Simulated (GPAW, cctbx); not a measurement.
# (NaF)3(ZrC)3: what bonding does to one electron reflection, worked out

(NaF)3(ZrC)3, P4/mmm (no. 123), a = 3.3011 Å, b = 3.3011 Å, c = 14.3804 Å, α = 90.00°, β = 90.00°, γ = 90.00°.

```
atom  mult.    x    y       z
 Zr1      2  1/2  1/2  0.3401
 Zr2      1    0    0     1/2
 Na1      2    0    0  0.8379
 Na2      1  1/2  1/2       0
  F1      2  1/2  1/2  0.8355
  F2      1    0    0       0
  C1      2    0    0  0.3381
  C2      1  1/2  1/2     1/2
```

The cell is a (NaF)3(ZrC)3 superlattice along [001] of the rock-salt type, started at the mean lattice constant and relaxed freely, with no substrate.

A DFT run (GPAW, PBE, 550 eV, 8×8×2 k-points (along the axes of the calculation cell), Fermi–Dirac width 0.1 eV) gives the static X-ray structure factor of 001 as 53.859 e for the conventional cell; superposed free atoms give 53.691 e. **Problem.** Find the Fourier component V of the crystal potential and the two-beam extinction distance at 80 kV in both cases.

## Step 1: Geometry

The cell volume is Ω = 156.71 Å³ and d(001) = 14.3804 Å, so g = 1/d = 0.0695 Å⁻¹.

## Step 2: The nuclei

Electrons feel nuclei as well as electrons, so the nuclear charges are summed with the same phases.

Phase sums Σ exp(2πi h·x), turned so that the total is real and positive: Zr +2.073, Na -2.049, F -2.023, C +2.051. Then F_Z = 40 × (+2.073) + 11 × (-2.049) + 9 × (-2.023) + 6 × (+2.051) = 54.48 e. The electron term has the same sign for this reflection.

## Step 3: Mott–Bethe

Poisson's equation, term by term, gives V = (e/4πε₀)(F_Z − F)/(πΩg²), with e/4πε₀ = 14.3996 V Å.

The prefactor is 14.3996 × 14.3804²/(π × 156.71) = 6.04851 V per electron. Free atoms: (54.48 − 53.691) × 6.04851 = 4.745 V. Crystal: (54.48 − 53.859) × 6.04851 = 3.729 V. F changes by +0.31 % and V by -21.4 %: the same 0.17 e is measured against F_Z − F = 0.8 e in place of F = 53.7 e.

## Step 4: Extinction distance

In the two-beam case ξ = 1/(λU) with U = 2γm₀eV/h², that is ξ = 150.41 V Å²/(γλV).

At 80 kV, λ = 0.04176 Å and γ = 1.1566. Free atoms: ξ = 656 Å. Crystal: ξ = 835 Å. The thickness fringes go as sin²(πt/ξ), so the two patterns slip by a quarter of a period when t|1/ξ₁ − 1/ξ₀| = 1/4, at t ≈ 77 nm. Thermal motion, absorption and many-beam coupling, left out here, change a real pattern.

## Step 5: Answer

V(001) is 3.73 V against 4.75 V, and ξ is 835 against 656 Å. Limits: static atoms, two beams.

Measured cost of the runs behind these results (NaZrCF), on shared hosts:

| program | run | level | atoms | k-mesh | cutoff | hardware | wall time |
| --- | --- | --- | --- | --- | --- | --- | --- |
| GPAW | relaxation | PBE | 12 | 7×7×2 | 900 eV | 4 MPI ranks of Arm Neoverse V2 | 17 min |
| GPAW | SCF and density | PBE | 12 | 8×8×2 | 550 eV | 4 MPI ranks of Arm Neoverse V2 | 50 s |
| cctbx | structure factors | – | – | – | – | 1 thread of Arm Neoverse V2 | 0.29 s |

Each time is that of one step. Some steps read the files of earlier runs, which need not all be listed here.

[Outputs are excerpts: Python notices, other lines and further rows are left out; steps that failed or that the build refused (PBEsol, TPSS) are not shown.]

[Logs are printed without paths, hosts, clocks, repeated set-up lines and the standing remarks that a program may print on its own settings, such as how far it seeks lower states.]
